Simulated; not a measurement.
**ZrSe2 (1T monolayer): band gap by G0W0 on LDA**

Aim: the quasiparticle gap of ZrSe2 (1T monolayer), starting from LDA.

Main program and level: unnamed code; LDA, then G0W0 on it, plane waves, PAW.

Report form: the programs' logs are mostly left out.

In doubt: masses and optical values from hybrid runs of this build are listed as unsure (in some of the runs), which bears on the screening that GW takes from such a start.

**1. The starting structure**

The cell holds 3 atoms: 1 Zr and 2 Se. Its edges and angles: a = 3.790 Å, b = 3.790 Å, c = 33.500 Å, α = 90.0°, β = 90.0°, γ = 120.0°. Vacuum lies along c.

The start is a generated structure, not a measured one. The Coulomb interaction is cut off across the vacuum.

The logs state that the PAW files were generated under PBE.

**2. Relaxation**

The structure is relaxed first.

This step: DFT, LDA, plane waves, PAW; PAW set soft_1.

File input.yaml:

```yaml
crystal:
  lattice:
    - [3.79, 0.0, 0.0]
    - [-1.895, 3.2822362803, 0.0]
    - [0.0, 0.0, 33.5]
  atoms:
    - { symbol: Zr, position: [0.0, 0.0, 0.5] }
    - { symbol: Se, position: [0.3333333333, 0.6666666667, 0.5471641791] }
    - { symbol: Se, position: [0.6666666667, 0.3333333333, 0.4528358209] }
  periodic: [true, true, false]
kpoints:
  mp_grid: { grid: [6, 6, 1] }
hamiltonian:
  xc: lda
  pseudopotentials: { kind: paw, paw: { folder: soft_1 }, xc_functional: pbe }
scf:
  occupations: { method: fermi_dirac, width: 0.02 }
relax:
  f_tol: 0.01
  max_steps: 100
  cell: {}
output:
  write_density: true
  write_potential: true
  elf: true
  volumetric_format: npy
```

Command:

```sh
$ dft run input.yaml --threads 4 --pin off --max-ram 17510MiB --backend cpu --events-out ev --progress --plain --runs-dir out
```

It took 7.1 s on 4 threads of Arm Neoverse V2, shared host; peak memory 0.71 GiB.

Step by step:

```
step  energy less that of the first step (eV)  largest force component (eV/Å)  volume (Å³)
   1                                   0.0000                          0.5021       416.73
   2                                   0.0753                          1.1750       404.93
   3                                  -0.0481                          0.0466       403.72
   4                                  -0.0489                          0.0050       401.12
  5*                                  -0.0486                          0.0052       401.12
```

Relaxation steps marked * repeat the geometry before them on a plane-wave basis chosen anew for their cell, so energy and pressure can jump there. Relaxation step 2 was tried and not accepted.

Forces are held to the 12 operations that the run works with; a distortion that breaks them can't arise in this run.

| cell as run | before | after | change |
| --- | --- | --- | --- |
| a (Å) | 3.790 | 3.718 | -1.9 % |
| b (Å) | 3.790 | 3.718 | -1.9 % |

The atoms that moved most (Å, along periodic axes as changes of fractional coordinates times the final cell, across vacuum about the mean position):

```csv
atom,dx,dy,dz,length
Se3,0.000,0.000,0.018,0.018
Se2,0.000,0.000,-0.018,0.018
```

Final coordinates:

```
Zr Se
1.0
     3.71834    0.00000    0.00000
    -1.85917    3.22018    0.00000
     0.00000    0.00000   33.50000
Zr Se
1 2
Cartesian
  0.0000 0.0000 16.7500
  0.0000 2.1468 18.3115
  1.8592 1.0734 15.1885
```

The program's warnings for this run: xc potential rough in thin density.

**3. Bands along the symmetry lines**

Levels along a band path and on the mesh show where this functional puts the band edges.

The cell differs from the one that the last finished run ended in (c 33.500 → 29.400 Å).

File input.yaml:

```yaml
crystal:
  lattice:
    - [3.7183383315, 0.0, 0.0]
    - [-1.8591691658, 3.220175455, 0.0]
    - [0.0, 0.0, 29.4]
  atoms:
    - { symbol: Zr, position: [0.0, 0.0, 0.5] }
    - { symbol: Se, position: [0.3333333333, 0.6666666667, 0.5531124718] }
    - { symbol: Se, position: [0.6666666667, 0.3333333333, 0.4468875282] }
  periodic: [true, true, false]
kpoints:
  mp_grid: { grid: [6, 6, 1] }
  band_path:
    path:
      - [0, 0, 0]
      - [0.5, 0, 0]
      - [0.3333333333333, 0.3333333333333, 0]
      - [0, 0, 0]
    npoints: 10
hamiltonian:
  xc: lda
  pseudopotentials: { kind: paw, paw: { folder: soft_1 }, xc_functional: pbe }
scf:
  occupations: { method: fermi_dirac, width: 0.02 }
  n_extra_bands: 5
output:
  eigenvalues: true
  forces: true
  stress: true
  write_density: true
  write_potential: true
  elf: true
  volumetric_format: npy
```

It took 2.8 s on 4 threads; peak memory 0.65 GiB.

Numbers from this step:

| Quantity | Value |
| --- | --- |
| filled bands | 22 |
| gap | 0.2935 eV |
| valence top at | Γ |
| conduction bottom at | M |
| least direct gap | 1.0000 eV |
| cell height | 29.40 Å |
| thickness between outer atoms | 3.123 Å |
| ionisation potential (top face) | 5.681 eV |
| electron affinity (top face) | 5.387 eV |

Over mesh and path the gap is 0.293 eV, from k = Γ to k = (0.500, 0.000, 0.000). The least direct gap found is 1.000 eV, at k = Γ. The program's warnings for this run: xc potential rough in thin density.

The electronic bands at the labelled points (eV, zero at the top of the highest nominally filled band):

```
  point  band 19  band 20  band 21  band 22  band 23  band 24  band 25  band 26
      Γ    -2.67    -1.31     0.00     0.00     1.00     1.00     1.60     4.50
halfway    -2.74    -2.48    -1.05    -0.88     0.70     2.21     2.43     3.72
      M    -2.77    -2.62    -1.61    -1.10     0.29     2.63     3.03     4.96
halfway    -2.69    -2.54    -2.20    -1.69     1.13     2.60     2.72     4.24
      K    -3.66    -2.27    -2.27    -2.12     1.80     2.41     2.41     4.53
halfway    -3.06    -2.24    -1.88    -0.89     1.30     1.73     2.78     3.81
      Γ    -2.67    -1.31     0.00     0.00     1.00     1.00     1.60     4.50
```

Electrostatic potential energy in the ca plane at fractional y = 0.000, with atoms of Zr within 0.2 Å of it. With pseudopotentials it is smooth inside the atoms' cores, unlike the true potential.

Ten even steps from '0' (-44 eV) to '9' (0 eV), each cell a mean:
```
99999999999999999999872000058999999999999999
99999999999999999999985100378999999999999999
99999999999999999999887655788999999999999999
99999999999999999998888888888899999999999999
99999999999999999998788999888889999999999999
99999999999999999998888888888889999999999999
99999999999999999999888777888899999999999999
99999999999999999999986322578999999999999999
99999999999999999999873000168999999999999999
99999999999999999999871000048999999999999999
```
Columns run along c (16.0 Å, from fractional 0.20 to 0.75 of the cell; values clipped at the 3rd and 97th percentile), rows up along a (3.7 Å). Atoms in or near the plane, at fractional coordinates: Zr at (0.50, 0.00).

Valence density in the ca plane at fractional y = 0.000, with atoms of Zr within 0.2 Å of it. It is the smooth field of the valence electrons, not physical close to the nuclei.

Values in e/Å³, 6 rows by 16 columns, each cell a mean:
```
0.0 0.0 0.0 0.0 0.0 0.0 0.0 0.1 2.3 2.3 0.1 0.0 0.0 0.0 0.0 0.0
0.0 0.0 0.0 0.0 0.0 0.0 0.1 0.2 0.5 0.5 0.2 0.1 0.0 0.0 0.0 0.0
0.0 0.0 0.0 0.0 0.0 0.0 0.1 0.4 0.2 0.2 0.4 0.1 0.0 0.0 0.0 0.0
0.0 0.0 0.0 0.0 0.0 0.0 0.1 0.3 0.2 0.2 0.3 0.1 0.0 0.0 0.0 0.0
0.0 0.0 0.0 0.0 0.0 0.0 0.1 0.2 0.9 0.9 0.2 0.1 0.0 0.0 0.0 0.0
0.0 0.0 0.0 0.0 0.0 0.0 0.0 0.1 2.7 2.7 0.1 0.0 0.0 0.0 0.0 0.0
```
Columns run along c (16.0 Å, from fractional 0.20 to 0.75 of the cell), rows up along a (3.7 Å). Atoms in or near the plane, at fractional coordinates: Zr at (0.50, 0.00).

**4. G0W0 on the 6×6×1 mesh**

G0W0 replaces the xc potential by a self-energy built once from the orbitals of the start. Levels are corrected in the window of bands that the input names, at points of the mesh.

This step: G0W0 on LDA, plane waves, PAW; PAW set soft_1.

input.yaml, the sections that differ from step 3:

```yaml
kpoints:
  mp_grid: { grid: [6, 6, 1] }
scf:
  occupations: { method: fixed }
  convergence: { dr2_threshold: 1.0e-10 }
gw:
  n_empty_bands: 418
  ecut_chi: 65.0
  qp_bands: [v2, c2]
  qp_kpoints: band_edges
  screening: { model: contour_deformation }
# crystal, hamiltonian: as in step 3
# output: removed
```

It took 2.3 min on 4 threads; peak memory 2.6 GiB; 8.9 min of CPU time.

This step gave:

| Property | Result |
| --- | --- |
| bands summed | 440 |
| plane waves in the screening matrix | 465 |
| q-points in the mesh | 36 |
| G0W0 gap over the corrected points | 1.016 eV |
| k of the valence top | 0, 0, 0 |
| k of the conduction bottom | 0, -0.5, 0 |
| starting gap on the mesh | 0.2934 eV |
| Z at the valence top | 0.6881 |
| Z at the conduction bottom | 0.6813 |
| least direct G0W0 gap over the corrected points | 1.827 eV |

Over 6 of 7 irreducible mesh points the G0W0 gap is 1.016 eV, from k = Γ to k = (0.000, -0.500, 0.000). The LDA gap of this run on the mesh is 0.293 eV. The two states that bound the G0W0 gap lie that far apart at the start, so the correction of the gap is 1.016 − 0.293 = +0.723 eV. The start of this run differs from the step before in occupations.

Labels follow the order of the start: v1 is the top filled band, c1 the lowest empty one; levels that stay degenerate share a row, the window can cut a multiplet, doubted levels are not marked in this list, bands outside the window were not corrected, and the list may be a part of the corrected levels. The levels before and after the correction (eV, zero at the valence-band top of each column):

```
           conduction bottom  valence top
Kohn-Sham               0.29         0.00
     G0W0               1.02         0.00
```

```csv
,level,occupation,energy (eV)
Kohn-Sham,Γ v2-v1,2,0.000
Kohn-Sham,Γ c1-c2,0,1.000
Kohn-Sham,(0 -0.5 0) v2,2,-1.615
Kohn-Sham,(0 -0.5 0) v1,2,-1.102
Kohn-Sham,(0 -0.5 0) c1,0,0.293
Kohn-Sham,(0 -0.5 0) c2,0,2.633
G0W0,Γ v2-v1,2,0.000
G0W0,Γ c1-c2,0,1.827
G0W0,(0 -0.5 0) v2,2,-1.775
G0W0,(0 -0.5 0) v1,2,-1.211
G0W0,(0 -0.5 0) c1,0,1.016
G0W0,(0 -0.5 0) c2,0,3.534
```

The parts of the quasiparticle energy for the two states that bound the G0W0 gap, in eV on the run's own scale (QP = start + Σx + Σc − Vxc, with Σc at the quasiparticle energy):

```
             edge                       k  band   start       Σx      Σc      Vxc      Z      QP
      valence top                       Γ    21  −5.680  −17.569   1.374  −16.132  0.688  −5.743
conduction bottom  (0.000, -0.500, 0.000)    23  −5.387  −10.307  −4.043  −15.009  0.681  −4.727
```

**5. Spin-orbit coupling in LDA**

This run has two-component orbitals with spin-orbit coupling.

This step: DFT, LDA with spin-orbit coupling, plane waves, PAW; PAW set soft_1.

File input.yaml:

```yaml
crystal:
  lattice:
    - [3.7183383315, 0.0, 0.0]
    - [-1.8591691658, 3.220175455, 0.0]
    - [0.0, 0.0, 29.4]
  atoms:
    - { symbol: Zr, position: [0.0, 0.0, 0.5] }
    - { symbol: Se, position: [0.3333333333, 0.6666666667, 0.5531124718] }
    - { symbol: Se, position: [0.6666666667, 0.3333333333, 0.4468875282] }
  periodic: [true, true, false]
kpoints:
  mp_grid: { grid: [6, 6, 1] }
  band_path:
    path: [[0.0, 0.0, 0.0], [0.5, 0.0, 0.0], [0.3333333333, 0.3333333333, 0.0]]
    npoints: 1
hamiltonian:
  xc: lda
  pseudopotentials: { kind: paw_fr, paw: { folder: soft_1 }, xc_functional: pbe }
scf:
  occupations: { method: fermi_dirac, width: 0.02 }
  n_extra_bands: 10
magnetization:
  noncollinear: true
  spin_orbit: true
output:
  eigenvalues: true
  forces: true
  stress: true
```

It took 10 s on 4 threads; peak memory 1.4 GiB; 40 s of CPU time.

This step gave:

```yaml
gap: 0.1321 eV
valence_top_at: Γ
conduction_bottom_at: M
least_direct_gap: 0.8324 eV
cell_height: 29.40 Å
thickness_between_outer_atoms: 3.123 Å
ionisation_potential_top_face: 5.514 eV
electron_affinity_top_face: 5.382 eV
```

Over mesh and listed points the gap is 0.132 eV, from k = Γ to k = (0.500, 0.000, 0.000). The least direct gap found is 0.832 eV, at k = Γ. LDA+SOC against LDA: 0.132 − 0.293 = −0.161 eV, with the same mesh, set of files (read in its fully relativistic form for the spin-orbit run) and cutoff, and both edges at the same k points. The spin-orbit run sees mesh and listed points alone, so its gap is an upper bound: the coupling can move an edge off these points, and the change over the zone, its sign included where it is small, is not known.

**6. The runs together**

Each gap is the least one over the points named; times are wall times on shared hosts, not benchmarks. A G0W0 time includes the run's own self-consistent start. Runs with listed points see these and the mesh alone, so an edge that moves elsewhere is missed. Rows marked * are further runs, not shown as steps, whose inputs differ from the G0W0 step on the same start in the columns given; solver thresholds can differ too. Symmetry makes (0.500, 0.000, 0.000) and (0.000, -0.500, 0.000) one point.

| level | mesh | files, cutoff | bands summed, screening | points | gap (eV) | valence top | conduction bottom | least direct gap (eV) | time |
| --- | --- | --- | --- | --- | --- | --- | --- | --- | --- |
| LDA | 6×6×1 | soft_1 PAW, 420 eV | - | mesh and path | 0.293 | Γ | (0.500, 0.000, 0.000) | 1.000 | 2.8 s |
| LDA+SOC | 6×6×1 | soft_1 PAW, 420 eV | - | mesh and listed points | 0.132 | Γ | (0.500, 0.000, 0.000) | 0.832 | 10 s |
| G0W0@LDA* | 6×6×1 | soft_1 PAW, 420 eV | 194, 36 eV | 6 of 7 irreducible mesh points | 0.924 | Γ | (0.000, -0.500, 0.000) | 1.708 | 32 s |
| G0W0@LDA | 6×6×1 | soft_1 PAW, 420 eV | 440, 65 eV | 6 of 7 irreducible mesh points | 1.016 | Γ | (0.000, -0.500, 0.000) | 1.827 | 2.3 min |

**7. Results**

- LDA gap over mesh and path: 0.293 eV, from k = Γ to k = (0.500, 0.000, 0.000)
- G0W0@LDA gap over 6 of 7 irreducible mesh points: 1.016 eV, from k = Γ to k = (0.000, -0.500, 0.000)
- LDA+SOC gap over mesh and listed points: 0.132 eV
- GW settings: 6×6×1 mesh, 418 empty bands, screening to 65 eV, PAW set soft_1 files
- known limits: finite bands, screening cutoff and k mesh; no spin-orbit coupling in G0W0; screening cutoff under 40 eV in some runs

**Reading.** Over 6 of 7 irreducible mesh points the G0W0 gap is 1.016 eV, from k = Γ to k = (0.000, -0.500, 0.000). The LDA gap of this run on the mesh is 0.293 eV. The two states that bound the G0W0 gap lie that far apart at the start, so the correction of the gap is 1.016 − 0.293 = +0.723 eV. The valence state moves by −5.743 − (−5.680) = −0.063 eV and the conduction state by −4.727 − (−5.387) = +0.660 eV, on the run's own scale; with 194 bands the edge states move by +0.230 and +0.860 eV, so the split between the edges depends on the bands and cutoff. Both edges that LDA shows over mesh and path lie at k points where levels were corrected. Levels at other points were not corrected, so a lower G0W0 gap elsewhere in the zone is not ruled out. From 194 bands and 36 eV to 440 bands and 65 eV the gap moves by 1.016 − 0.924 = +0.092 eV; bands and screening cutoff rise together, so their parts are not told apart. Two runs can't test a law of convergence, so the limit is not known. G0W0 on other starts in this series, not shown as steps and not all at these settings: 1.461 eV on HSE06 (6×6×1, soft_1 PAW, 216 bands, 39 eV). LDA+SOC against LDA: 0.132 − 0.293 = −0.161 eV, with the same mesh, set of files (read in its fully relativistic form for the spin-orbit run) and cutoff, and both edges at the same k points. The spin-orbit run sees mesh and listed points alone, so its gap is an upper bound: the coupling can move an edge off these points, and the change over the zone, its sign included where it is small, is not known. What spin-orbit coupling does to the G0W0 levels was not computed, so no sum with the G0W0 gap is formed. The G0W0 runs are scalar-relativistic. No pair of G0W0 runs that differ in the mesh alone is shown (6×6×1 is a supercell whose nearest images lie 22 Å apart), so the error from the mesh is not known here. G0W0 is shown with one set of atomic data (soft_1 PAW), so the error from the files is not known here. A screening cutoff under 40 eV is crude: G0W0@LDA with 194 bands at 36 eV.

[Paths, hosts, dates, memory and timing lines, banners, echoed tables and standing remarks are left out of the program output.]

[Logs are printed without paths, hosts, clocks, repeated set-up lines and the standing remarks that a program may print on its own settings, such as how far it seeks lower states.]

[Runs of the session that timed out or met a known fault of the program may be left out.]

[Cells called generated may have been cut or substituted from an entry of the Crystallography Open Database or the Materials Project.]

[Hosts, paths, dates, database ids (printed as entryN), source tags and the programs' standing remarks are cut or masked in the printed files.]
